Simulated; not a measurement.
In doubt: masses and optical values from hybrid runs of this build are listed as unsure (in some of the runs), which bears on the screening that GW takes from such a start.

System: As (puckered monolayer).

The cell holds 4 atoms: 4 As. Cell: a = 4.175 Å, b = 3.758 Å, c = 28.000 Å, α = 90.0°, β = 90.0°, γ = 90.0°. Vacuum lies along c.

```xyz
4
Lattice="4.1751 0.0000 0.0000 0.0000 3.7578 0.0000 0.0000 0.0000 28.0000" Properties=species:S:1:pos:R:3
As    0.2154    0.0000   15.1944
As    1.8721    1.8789   15.1944
As    2.3030    1.8789   12.8056
As    3.9597    0.0000   12.8056
```

The structure was relaxed with LDA. The runs that relaxed it are not among those shown.

Gaps computed with an electronic-structure code without a self-energy: LDA+SOC 0.11 eV and HSE06 1.06 eV.

**Question.** What gap should G0W0 on HSE06 give (2×4×1 mesh, 498 empty bands, screening to 63 eV, PAW set soft_1 files)?

About 1.17 eV: on its mesh the run moves the gap from 1.06 eV by +0.12 eV. Bands and cutoff are finite, so the gap is not at the basis limit. The miss can reach some tenths of an eV and take either sign; the mesh is an error of its own. Mesh or cutoff lie under what a gap needs, so these runs test behaviour and cost; their gaps are not to be quoted. The program warns that the mesh is coarse for exact exchange, which bears on the hybrid start's gap. The mesh in the plane is coarse for a sheet; gap and any exciton binding can still move on denser ones. The many-body steps are scalar-relativistic: spin-orbit coupling is not in them.

Measured cost of the runs behind these results (As, 4 atoms, cutoff 420 eV), all on 4 threads of Arm Neoverse V2, shared host:

| run | level | k-mesh | empty bands | screening cutoff | frequencies | wall time |
| --- | --- | --- | --- | --- | --- | --- |
| SCF | HSE06 | 2×4×1 | – | – | – | 33 s |
| G0W0 | HSE06 | 2×4×1 | 498 | 63 eV | contour deformation | 11 min |
| SCF and bands | LDA, spin-orbit | 8×8×1 | – | – | – | 1.8 min |

[Paths, hosts, dates, memory and timing lines, banners, echoed tables and standing remarks are left out of the program output.]

[Logs are printed without paths, hosts, clocks, repeated set-up lines and the standing remarks that a program may print on its own settings, such as how far it seeks lower states.]

[Runs of the session that timed out or met a known fault of the program may be left out.]

[Cells called generated may have been cut or substituted from an entry of the Crystallography Open Database or the Materials Project.]

[Hosts, paths, dates, database ids (printed as entryN), source tags and the programs' standing remarks are cut or masked in the printed files.]
